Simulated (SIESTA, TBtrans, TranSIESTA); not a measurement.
# Green-function transport: 3 layers of Mo in Li(110), on the host's in-plane sites (relaxed at zero bias, lead layers held), part 3 of 4

Aim: how much does the transmission of 3 layers of Mo in Li(110), on the host's in-plane sites (relaxed at zero bias, lead layers held) hang on the level of theory, and what does each level cost? The current runs along the third cell vector; the first and last atoms are layers of the leads.

SIESTA 5.4.2, TranSIESTA 5.4.2 and TBtrans 5.4.2; PBE, numerical atomic orbitals (DZP), PseudoDojo norm-conserving files converted to PSML; other levels are named step by step (the session's first sound run).

So far, transmission at the Fermi level: step 5 (transmission at zero bias, case PBE, DZP) 0.457. Also open channels of the lead: step 5 0.861.

### Step 6. The junction at zero bias, case functional LDA

This step: LDA, numerical atomic orbitals (DZP), PseudoDojo norm-conserving files converted to PSML; open system by non-equilibrium Green functions (TranSIESTA 5.4.2).

Changed here: functional LDA. The functional moves the levels of the channel against the Fermi level. The electrode was run again at this level first.

The input, DEV.fdf:

```
SystemLabel DEV
NumberOfAtoms 16
NumberOfSpecies 2
%block ChemicalSpeciesLabel
  1 3 Li
  2 42 Mo
%endblock ChemicalSpeciesLabel
LatticeConstant 1.0 Ang
%block LatticeVectors
  3.440000 0.000000 0.000000
  1.720000 2.432447 0.000000
  0.000000 0.000000 37.278352
%endblock LatticeVectors
AtomicCoordinatesFormat Ang
%block AtomicCoordinatesAndAtomicSpecies
  0.000000 0.000000 1.216224 1
  1.720000 0.000000 3.648671 1
  0.000000 0.000000 6.081118 1
  1.720000 0.000000 8.513566 1
  0.000001 0.000001 10.915627 1
  1.720000 0.000001 13.295062 1
  0.000000 -0.000000 15.442171 2
  1.720000 -0.000000 17.421805 2
  0.000001 -0.000000 19.402301 2
  1.720001 0.000000 21.551255 1
  -0.000000 0.000000 23.924339 1
  1.720000 -0.000000 26.315532 1
  0.000000 0.000000 28.764786 1
  1.720000 0.000000 31.197234 1
  0.000000 0.000000 33.629681 1
  1.720000 0.000000 36.062128 1
%endblock AtomicCoordinatesAndAtomicSpecies
XC.Functional LDA
XC.Authors PW92
PAO.BasisSize DZP
PAO.EnergyShift 0.01 Ry
PAO.SplitNorm 0.15
Mesh.Cutoff 300 Ry
ElectronicTemperature 300 K
Spin non-polarized
MaxSCFIterations 200
SCF.MustConverge true
SCF.DM.Tolerance 0.002
SCF.H.Tolerance 0.03 eV
TS.SCF.DM.Tolerance 0.0001
TS.SCF.H.Tolerance 2.205e-04 Ry
SCF.Mixer.Method Pulay
SCF.Mixer.Weight 0.05
SCF.Mixer.History 10
WriteMullikenPop 1
PAO.Polarization.NonPerturbative true
%block kgrid.MonkhorstPack
  8 0 0 0.0
  0 10 0 0.0
  0 0 2 0.0
%endblock kgrid.MonkhorstPack
%block TS.Elecs
  Left
  Right
%endblock TS.Elecs
%block TS.Elec.Left
  HS ELEC.TSHS
  DM-init bulk
  chemical-potential Left
  semi-inf-direction -A3
  electrode-position 1
  bulk true
  Eta 0.0001 eV
  Out-of-core true
  tbt.Out-of-core false
%endblock TS.Elec.Left
%block TS.Elec.Right
  HS ELEC.TSHS
  DM-init bulk
  chemical-potential Right
  semi-inf-direction +A3
  electrode-position end -1
  bulk true
  Eta 0.0001 eV
  Out-of-core true
  tbt.Out-of-core false
%endblock TS.Elec.Right
%block TS.ChemPots
  Left
  Right
%endblock TS.ChemPots
%block TS.ChemPot.Left
  mu V/2
  contour.eq
    begin
      C-Left
      T-Left
    end
%endblock TS.ChemPot.Left
%block TS.Contour.C-Left
  part circle
  from -80.0 eV + V/2 to -10 kT + V/2
  points 40
  method g-legendre
%endblock TS.Contour.C-Left
%block TS.Contour.T-Left
  part tail
  from prev to inf
  points 10
  method g-fermi
%endblock TS.Contour.T-Left
%block TS.ChemPot.Right
  mu -V/2
  contour.eq
    begin
      C-Right
      T-Right
    end
%endblock TS.ChemPot.Right
%block TS.Contour.C-Right
  part circle
  from -80.0 eV - V/2 to -10 kT - V/2
  points 40
  method g-legendre
%endblock TS.Contour.C-Right
%block TS.Contour.T-Right
  part tail
  from prev to inf
  points 10
  method g-fermi
%endblock TS.Contour.T-Right
TS.Elecs.Neglect.Principal true
TS.Contours.Eq.Pole 2.5 eV
%block TS.Contours.nEq
  neq
%endblock TS.Contours.nEq
%block TS.Contour.nEq.neq
  part line
  from -|V|/2 - 5 kT to |V|/2 + 5 kT
  delta 0.02 eV
  method mid-rule
%endblock TS.Contour.nEq.neq
Diag.ParallelOverK true
SaveElectrostaticPotential true
DM.UseSaveDM true
SolutionMethod transiesta
TS.Voltage 0 eV
TS.SCF.dQ.Converge false
TS.Contours.nEq.Eta 0.005 eV
```

The run is started by

```console
$ OMP_NUM_THREADS=1 mpirun -n 4 siesta DEV.fdf > lda.scf0.out
```

Log:

```text
[...]
initatomlists: Number of atoms, orbitals, and projectors:     16   135   158
siesta: k-grid: Number of k-points = 93
ts: Voltage                                         =    0.0000 Volts
Attempting to read DM, EDM from TSDE file... Failed...
Attempting to read DM from file... Failed...
InitMesh: MESH = 30 x 30 x 400 = 360000
[...]
iscf     Eharris(eV)        E_KS(eV)     FreeEng(eV)     dDmax    Ef(eV) dHmax(eV)
[...]
ts-scf:   44    -8389.429261    -8389.428395    -8389.428395  0.000098 -6.315223  0.006039
[...]
ts-scf:   46    -8389.430025    -8389.429818    -8389.429818  0.000124 -6.315223  0.001987
ts-q:    56.552    11.542     0.451    11.542     0.454 -0.415E-03
ts-scf:   47    -8389.429829    -8389.429824    -8389.429824  0.000051 -6.315223  0.000492
[...]
SCF Convergence by DM+H criterion
max |DM_out - DM_in|         :     0.0000507448
max |H_out - H_in|      (eV) :     0.0004916124
     Q(TS) - Q(dev)          :    -0.0004145068
SCF cycle converged after 47 iterations
Total charge                  [Q]  :     80.99959
Excess charge                [dQ]  : -4.14507E-04
siesta:         Total =   -8254.723079
siesta:         Fermi =      -6.315223
Job completed
```

Wall time 2.4 min (4 MPI ranks of Intel Xeon Platinum 8488C (Sapphire Rapids), shared host); peak memory 0.97 GiB.

The open region is not held to a fixed charge; it ends 4.2e-4 electron under neutrality, which is small. The largest force on an atom between the electrode layers and over 3 Å from them is 0.50 eV/Å.

### Step 7. T(E) at 0 V, case functional LDA

This step: LDA, numerical atomic orbitals (DZP), PseudoDojo norm-conserving files converted to PSML; open system by non-equilibrium Green functions (TBtrans 5.4.2).

The input, TBT.fdf:

```
TS.Voltage 0 eV
%block TBT.k
  14 0 0 0.0
  0 18 0 0.0
  0 0 1 0.0
%endblock TBT.k
%block TBT.Contour.line
  from -1.02 eV to 1.02 eV
  delta 0.04 eV
  method mid-rule
%endblock TBT.Contour.line
TBT.T.Bulk true
TBT.DOS.Gf true
TBT.T.Eig 0
TBT.Elecs.Eta 0.0001 eV
%include DEV.fdf
```

The run is started by

```console
$ OMP_NUM_THREADS=1 mpirun -n 4 tbtrans TBT.fdf > lda.tbt0.out
```

Log:

```text
[set-up: chosen lines alone; mixer, timer, moment and ruler lines and repeats of a warning are left out throughout]
                           *  WELCOME TO TBtrans  *
reinit: Reading from file TBT.fdf
reinit: System Label: DEV
tbt: Number of transport k-points = 128
tbt: Electronic temperature (reference)             =  300.0000 K
tbt: No applied bias
tbt:           >> Electrodes <<
tbt: >> Left
tbt:   Chemical shift                               =    0.000000 eV
tbt:   Electronic temperature                       =  300.000000 K
[...]
tbt:   Chemical shift                               =    0.000000 eV
tbt:   Electronic temperature                       =  300.000000 K
tbt:   Electrode self-energy imaginary Eta          =  0.1000E-03 eV
ts:              >> TBtrans contour <<
 Left principal cell is perfect!
 Right principal cell is perfect!
Region (8): [A]-device
  [ 5 -- 12 ]
  [ 1 -- 4 ]
  [ 5 -- 8 ]
  [ 13 -- 16 ]
  [ 9 -- 12 ]
Region (3): [TRI] device region
tbt: [memory] sum of electrode and sparse: 2.812 MB
tbt: Estimated file size of DEV.TBT.nc: 3.445 MB
[...]
Currents (ensure entire Fermi function window):
Left -> Right, V [V] / I [A]:  0.00000     V /  0.00000     A
Left -> Right, V [V] / P [W]:  0.00000     V /  0.00000     W
```

Elapsed: 6 s, on 4 MPI ranks; peak memory 0.18 GiB.

One spin. Table of transmission by energy, zero at the Fermi level:

```csv
energy (eV),transmission
-1.000,0.282
-0.960,0.296
-0.880,0.305
-0.840,0.292
-0.800,0.288
-0.720,0.315
-0.680,0.313
-0.640,0.319
-0.560,0.354
-0.520,0.363
-0.440,0.406
-0.400,0.388
-0.360,0.396
-0.280,0.415
-0.240,0.425
-0.200,0.417
-0.120,0.422
-0.080,0.446
-0.040,0.460
0.000,0.454
0.040,0.463
0.080,0.449
0.120,0.448
0.200,0.469
0.240,0.480
0.280,0.480
0.320,0.480
0.360,0.475
0.400,0.472
0.440,0.456
0.520,0.441
0.560,0.435
0.640,0.430
0.680,0.431
0.720,0.403
0.800,0.370
0.840,0.361
0.880,0.367
0.960,0.377
1.000,0.375
```

The conductance is 0.455 G0, within 0.5 % of that of the case PBE, DZP. Per area that is a resistance of 0.00237 Ω µm², or 1.12 fΩ m² once the contact resistance of the lead's 0.8607 channels (thermal mean) is taken off.

### Step 8. The junction at zero bias, case basis TZP, energy shift 0.002 Ry

This step: PBE, numerical atomic orbitals (TZP), PseudoDojo norm-conserving files converted to PSML; open system by non-equilibrium Green functions (TranSIESTA 5.4.2).

Changed here: basis TZP, energy shift 0.002 Ry. A smaller basis is cheaper as a rule and a larger one more complete; the conductance shows what that is worth. The electrode was run again at this level first.

Changes to DEV.fdf since step 6:

```diff
@@ -32,6 +32,6 @@
 %endblock AtomicCoordinatesAndAtomicSpecies
-XC.Functional LDA
-XC.Authors PW92
-PAO.BasisSize DZP
-PAO.EnergyShift 0.01 Ry
+XC.Functional GGA
+XC.Authors PBE
+PAO.BasisSize TZP
+PAO.EnergyShift 0.002 Ry
 PAO.SplitNorm 0.15
```

The run is started by

```console
$ OMP_NUM_THREADS=1 mpirun -n 4 siesta DEV.fdf > long.scf0.out
```

Log:

```text
[...]
initatomlists: Number of atoms, orbitals, and projectors:     16   166   158
siesta: k-grid: Number of k-points = 93
ts: Voltage                                         =    0.0000 Volts
Attempting to read DM, EDM from TSDE file... Failed...
Attempting to read DM from file... Failed...
InitMesh: MESH = 30 x 30 x 400 = 360000
[...]
iscf     Eharris(eV)        E_KS(eV)     FreeEng(eV)     dDmax    Ef(eV) dHmax(eV)
[...]
ts-scf:   58    -8402.239546    -8402.237751    -8402.237751  0.000196 -7.194536  0.000826
[...]
ts-scf:   60    -8402.235023    -8402.236345    -8402.236345  0.000187 -7.194536  0.000798
ts-q:    56.490    11.489     0.519    11.489     0.503  0.383E-03
ts-scf:   61    -8402.235283    -8402.235815    -8402.235815  0.000063 -7.194536  0.001207
[...]
SCF Convergence by DM+H criterion
max |DM_out - DM_in|         :     0.0000632039
max |H_out - H_in|      (eV) :     0.0012069639
     Q(TS) - Q(dev)          :     0.0003830034
SCF cycle converged after 61 iterations
Total charge                  [Q]  :     81.00038
Excess charge                [dQ]  :  3.83003E-04
siesta:         Total =   -8282.440908
siesta:         Fermi =      -7.194536
Job completed
```

It took 6.9 min on 4 MPI ranks; peak memory 1.3 GiB.

The open region is not held to a fixed charge; it ends 3.8e-4 electron over neutrality, which is small.

### Step 9. T(E) at 0 V, case basis TZP, energy shift 0.002 Ry

This step: PBE, numerical atomic orbitals (TZP), PseudoDojo norm-conserving files converted to PSML; open system by non-equilibrium Green functions (TBtrans 5.4.2).

TBT.fdf is that of step 7.

The run is started by

```console
$ OMP_NUM_THREADS=1 mpirun -n 4 tbtrans TBT.fdf > long.tbt0.out
```

Log:

```text
[set-up: chosen lines alone; mixer, timer, moment and ruler lines and repeats of a warning are left out throughout]
                           *  WELCOME TO TBtrans  *
reinit: Reading from file TBT.fdf
reinit: System Label: DEV
tbt: Number of transport k-points = 128
tbt: Electronic temperature (reference)             =  300.0000 K
tbt: No applied bias
tbt:           >> Electrodes <<
tbt: >> Left
tbt:   Chemical shift                               =    0.000000 eV
tbt:   Electronic temperature                       =  300.000000 K
[...]
tbt:   Chemical shift                               =    0.000000 eV
tbt:   Electronic temperature                       =  300.000000 K
tbt:   Electrode self-energy imaginary Eta          =  0.1000E-03 eV
ts:              >> TBtrans contour <<
 Left principal cell is perfect!
 Right principal cell is perfect!
Region (8): [A]-device
  [ 5 -- 12 ]
  [ 1 -- 4 ]
  [ 5 -- 8 ]
  [ 13 -- 16 ]
  [ 9 -- 12 ]
Region (2): [TRI] device region
tbt: [memory] sum of electrode and sparse: 6.826 MB
tbt: Estimated file size of DEV.TBT.nc: 4.218 MB
[...]
Currents (ensure entire Fermi function window):
Left -> Right, V [V] / I [A]:  0.00000     V /  0.00000     A
Left -> Right, V [V] / P [W]:  0.00000     V /  0.00000     W
```

It took 9.2 s on 4 MPI ranks; peak memory 0.2 GiB.

One spin. Table of transmission by energy, zero at the Fermi level:

| energy (eV) | transmission |
| --- | --- |
| -1.000 | 0.277 |
| -0.920 | 0.294 |
| -0.880 | 0.304 |
| -0.800 | 0.296 |
| -0.720 | 0.310 |
| -0.640 | 0.305 |
| -0.600 | 0.329 |
| -0.520 | 0.357 |
| -0.440 | 0.392 |
| -0.360 | 0.388 |
| -0.320 | 0.401 |
| -0.280 | 0.412 |
| -0.240 | 0.411 |
| -0.160 | 0.395 |
| -0.120 | 0.413 |
| -0.040 | 0.452 |
| 0.000 | 0.451 |
| 0.040 | 0.453 |
| 0.120 | 0.441 |
| 0.160 | 0.438 |
| 0.240 | 0.479 |
| 0.280 | 0.479 |
| 0.320 | 0.476 |
| 0.360 | 0.466 |
| 0.440 | 0.459 |
| 0.520 | 0.441 |
| 0.600 | 0.429 |
| 0.640 | 0.421 |
| 0.720 | 0.406 |
| 0.800 | 0.369 |
| 0.880 | 0.362 |
| 0.920 | 0.365 |
| 1.000 | 0.377 |

The conductance is 0.449 G0, 1.7 % under that of the case PBE, DZP. Per area that is a resistance of 0.00241 Ω µm², or 1.15 fΩ m² once the contact resistance of the lead's 0.8608 channels (thermal mean) is taken off.

### Step 10. Self-consistent junction, 0 V, case periodic cell

This step: PBE, numerical atomic orbitals (DZP), PseudoDojo norm-conserving files converted to PSML; periodic run of the junction (SIESTA 5.4.2).

Changed here: periodic cell. A periodic run needs no contour and no self-energies in its cycle; at zero bias it agrees with the open one where the leads screen well.

Changes to DEV.fdf since step 8:

```diff
@@ -34,4 +34,4 @@
 XC.Authors PBE
-PAO.BasisSize TZP
-PAO.EnergyShift 0.002 Ry
+PAO.BasisSize DZP
+PAO.EnergyShift 0.01 Ry
 PAO.SplitNorm 0.15
@@ -42,6 +42,4 @@
 SCF.MustConverge true
-SCF.DM.Tolerance 0.002
-SCF.H.Tolerance 0.03 eV
-TS.SCF.DM.Tolerance 0.0001
-TS.SCF.H.Tolerance 2.205e-04 Ry
+SCF.DM.Tolerance 0.0001
+SCF.H.Tolerance 0.001 eV
 SCF.Mixer.Method Pulay
@@ -140,5 +138,3 @@
 DM.UseSaveDM true
-SolutionMethod transiesta
-TS.Voltage 0 eV
-TS.SCF.dQ.Converge false
-TS.Contours.nEq.Eta 0.005 eV
+SolutionMethod diagon
+TS.HS.Save true
```

The run is started by

```console
$ OMP_NUM_THREADS=1 mpirun -n 4 siesta DEV.fdf > periodic.scf0.out
```

Log:

```text
[...]
initatomlists: Number of atoms, orbitals, and projectors:     16   135   158
siesta: k-grid: Number of k-points = 93
Attempting to read DM from file... Failed...
InitMesh: MESH = 30 x 30 x 400 = 360000
[...]
iscf     Eharris(eV)        E_KS(eV)     FreeEng(eV)     dDmax    Ef(eV) dHmax(eV)
[...]
scf:   77    -8278.745968    -8278.745967    -8278.764528  0.000040 -5.772106  0.002183
   scf:   78    -8278.745968    -8278.745967    -8278.764528  0.000024 -5.772111  0.001188
   scf:   79    -8278.745969    -8278.745968    -8278.764528  0.000013 -5.772092  0.001004
   scf:   80    -8278.745969    -8278.745968    -8278.764528  0.000012 -5.772110  0.000807
[...]
SCF Convergence by DM+H criterion
max |DM_out - DM_in|         :     0.0000124384
max |H_out - H_in|      (eV) :     0.0008065379
SCF cycle converged after 80 iterations
siesta:         Total =   -8278.745968
siesta:         Fermi =      -5.772110
Job completed
```

The job ended after 92 s (4 MPI ranks; peak memory 0.97 GiB).

Counted from each run's Fermi level, the end layer's on-site energies lie 0.011 eV from those of the bulk electrode, a small step on average.

### Step 11. T(E) at 0 V, case periodic cell

This step: PBE, numerical atomic orbitals (DZP), PseudoDojo norm-conserving files converted to PSML; Hamiltonian of the periodic cell between leads' self-energies (TBtrans 5.4.2).

Changes to TBT.fdf since step 9:

```diff
@@ -1,2 +1,3 @@
 TS.Voltage 0 eV
+TBT.HS DEV.TSHS
 %block TBT.k
```

The run is started by

```console
$ OMP_NUM_THREADS=1 mpirun -n 4 tbtrans TBT.fdf > periodic.tbt0.out
```

Log:

```text
[set-up: chosen lines alone; mixer, timer, moment and ruler lines and repeats of a warning are left out throughout]
                           *  WELCOME TO TBtrans  *
reinit: Reading from file TBT.fdf
reinit: System Label: DEV
tbt: Number of transport k-points = 128
tbt: Electronic temperature (reference)             =  300.0000 K
tbt: No applied bias
tbt:           >> Electrodes <<
tbt: >> Left
tbt:   Chemical shift                               =    0.000000 eV
tbt:   Electronic temperature                       =  300.000000 K
[...]
tbt:   Chemical shift                               =    0.000000 eV
tbt:   Electronic temperature                       =  300.000000 K
tbt:   Electrode self-energy imaginary Eta          =  0.1000E-03 eV
ts:              >> TBtrans contour <<
 Left principal cell is perfect!
 Right principal cell is perfect!
Region (8): [A]-device
  [ 5 -- 12 ]
  [ 1 -- 4 ]
  [ 5 -- 8 ]
  [ 13 -- 16 ]
  [ 9 -- 12 ]
Region (3): [TRI] device region
tbt: [memory] sum of electrode and sparse: 2.836 MB
tbt: Estimated file size of DEV.TBT.nc: 3.445 MB
[...]
Currents (ensure entire Fermi function window):
Left -> Right, V [V] / I [A]:  0.00000     V /  0.00000     A
Left -> Right, V [V] / P [W]:  0.00000     V /  0.00000     W
```

The job ended after 6 s (4 MPI ranks; peak memory 0.2 GiB).

One spin. Table of transmission by energy, zero at the Fermi level:

energy (eV), transmission and a bar from the least value:
```
   -1.000      0.286 
   -0.920      0.306 ###
   -0.880      0.308 ###
   -0.800      0.296 ##
   -0.720      0.317 #####
   -0.640      0.320 #####
   -0.600      0.329 ######
   -0.520      0.363 ############
   -0.440      0.407 ##################
   -0.360      0.398 #################
   -0.320      0.406 ##################
   -0.240      0.424 #####################
   -0.160      0.415 ###################
   -0.120      0.424 #####################
   -0.040      0.467 ###########################
    0.000      0.459 ##########################
    0.040      0.462 ##########################
    0.120      0.449 ########################
    0.160      0.443 ########################
    0.240      0.486 ##############################
    0.320      0.486 ##############################
    0.360      0.477 #############################
    0.440      0.470 ############################
    0.520      0.449 ########################
    0.600      0.438 #######################
    0.640      0.436 ######################
    0.720      0.411 ###################
    0.800      0.377 ##############
    0.880      0.376 ##############
    0.920      0.375 #############
    1.000      0.385 ###############
```

The conductance is 0.459 G0, 0.66 % over that of the case PBE, DZP. Per area that is a resistance of 0.00235 Ω µm², or 1.10 fΩ m² once the contact resistance of the lead's 0.8607 channels (thermal mean) is taken off.

### Step 12. The junction at zero bias, case basis DZ

This step: PBE, numerical atomic orbitals (DZ), PseudoDojo norm-conserving files converted to PSML; open system by non-equilibrium Green functions (TranSIESTA 5.4.2).

Changed here: basis DZ. A smaller basis is cheaper as a rule and a larger one more complete; the conductance shows what that is worth. The electrode was run again at this level first.

Changes to DEV.fdf since step 10:

```diff
@@ -34,3 +34,3 @@
 XC.Authors PBE
-PAO.BasisSize DZP
+PAO.BasisSize DZ
 PAO.EnergyShift 0.01 Ry
@@ -42,4 +42,6 @@
 SCF.MustConverge true
-SCF.DM.Tolerance 0.0001
-SCF.H.Tolerance 0.001 eV
+SCF.DM.Tolerance 0.002
+SCF.H.Tolerance 0.03 eV
+TS.SCF.DM.Tolerance 0.0001
+TS.SCF.H.Tolerance 2.205e-04 Ry
 SCF.Mixer.Method Pulay
@@ -138,3 +140,5 @@
 DM.UseSaveDM true
-SolutionMethod diagon
-TS.HS.Save true
+SolutionMethod transiesta
+TS.Voltage 0 eV
+TS.SCF.dQ.Converge false
+TS.Contours.nEq.Eta 0.005 eV
```

The run is started by

```console
$ OMP_NUM_THREADS=1 mpirun -n 4 siesta DEV.fdf > dz.scf0.out
```

Log:

```text
[...]
initatomlists: Number of atoms, orbitals, and projectors:     16    87   158
siesta: k-grid: Number of k-points = 93
ts: Voltage                                         =    0.0000 Volts
Attempting to read DM, EDM from TSDE file... Failed...
Attempting to read DM from file... Failed...
InitMesh: MESH = 30 x 30 x 400 = 360000
[...]
iscf     Eharris(eV)        E_KS(eV)     FreeEng(eV)     dDmax    Ef(eV) dHmax(eV)
[...]
ts-scf:   18    -8398.727518    -8398.733829    -8398.733829  0.000602 -5.503148  0.004779
[...]
ts-scf:   20    -8398.732705    -8398.732387    -8398.732387  0.000099 -5.503148  0.003050
ts-q:    57.697    12.684    -0.645    12.684    -0.737 -0.103E-03
ts-scf:   21    -8398.731005    -8398.731705    -8398.731705  0.000099 -5.503148  0.001742
[...]
SCF Convergence by DM+H criterion
max |DM_out - DM_in|         :     0.0000993314
max |H_out - H_in|      (eV) :     0.0017423438
     Q(TS) - Q(dev)          :    -0.0001034159
SCF cycle converged after 21 iterations
Total charge                  [Q]  :     80.99990
Excess charge                [dQ]  : -1.03416E-04
siesta:         Total =   -8273.235645
siesta:         Fermi =      -5.503148
Job completed
```

The job ended after 24 s (4 MPI ranks; peak memory 0.82 GiB).

The open region is not held to a fixed charge; it ends 1.0e-4 electron under neutrality, which is small.

(Part 3 of 4 ends here.)

[Logs are printed without paths, hosts, clocks, repeated set-up lines and the standing remarks that a program may print on its own settings, such as how far it seeks lower states.]

[Hosts, paths, dates, database ids (printed as entryN), source tags and the programs' standing remarks are cut or masked in the printed files.]

[The hand estimate by Mott's formula is printed only where it lies within 25 % of the full integral.]
